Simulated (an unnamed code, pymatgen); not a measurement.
**From a powder pattern to the unit cell**

The list is the powder pattern of one crystalline phase, taken with Co Kα1 X-rays, λ = 1.78896 Å. Its formula is Mg3AlN.

Calculated pattern (pymatgen): kinematic powder X-ray diffraction, neutral independent atoms without anomalous dispersion, Lorentz-polarisation factor of an unpolarised beam without monochromator, no thermal factor. Listed are all lines between 5° and 80°.

| 2θ (°) | I |
| --- | --- |
| 23.846 | 7.4 |
| 33.975 | 8.1 |
| 41.934 | 100.0 |
| 48.810 | 79.8 |
| 55.027 | 1.9 |
| 60.802 | 2.0 |
| 71.512 | 49.1 |
| 76.600 | 0.6 |

Q: What are the crystal system, the lattice parameters and the possible space groups?

Take 1/d² = (2 sin θ/λ)² for each line. The values are whole multiples N of one number, 0.053345 Å⁻², so the metric is cubic with N = h² + k² + l².

```
2θ (°)  1/d² (Å⁻²)  N       hkl  a = d√N (Å)
23.846     0.05335  1       100       4.3296
33.975     0.10669  2       110       4.3297
41.934     0.16003  3       111       4.3297
48.810     0.21338  4       200       4.3297
55.027     0.26672  5       210       4.3297
60.802     0.32007  6       211       4.3297
71.512     0.42676  8       220       4.3297
76.600     0.48010  9  221, 300       4.3297
```

Cell: a = 4.3297 Å; volume 81.2 Å³.

In the true structure no condition holds for general hkl: the lattice is primitive. The space group sets no further condition on zones or rows. Absences alone leave P23, Pm-3, P432, P-43m and Pm-3m; intensities must choose among them.

In the model, 1 formula unit of Mg3AlN fills the cell, 16.2 Å³ a site, density 2.33 g/cm³.

Structure used (Mg3AlN, Pm-3m (no. 221)):

```csv
site,atom,x,y,z
1a,Al,0,0,0
3c,Mg,1/2,1/2,0
1b,N,1/2,1/2,1/2
```

The structure is made up (other elements in a known structure type) and was relaxed with DFT (PBE) in that symmetry; it need not be stable.

Measured cost of the runs behind these results (Mg3AlN), all on 4 threads of Intel Xeon at 2.60GHz (Ice Lake), shared host:

| program | run | level | atoms | k-mesh | cutoff | wall time |
| --- | --- | --- | --- | --- | --- | --- |
| pymatgen | X-ray powder pattern | – | – | – | – | 1.4 s |
| unnamed code | cell relaxation | PBE | 5 | 6×6×6 | 420 eV | 3.5 s |

[Logs are printed without paths, hosts, clocks, repeated set-up lines and the standing remarks that a program may print on its own settings, such as how far it seeks lower states.]

[A formula made up here can match a known compound.]
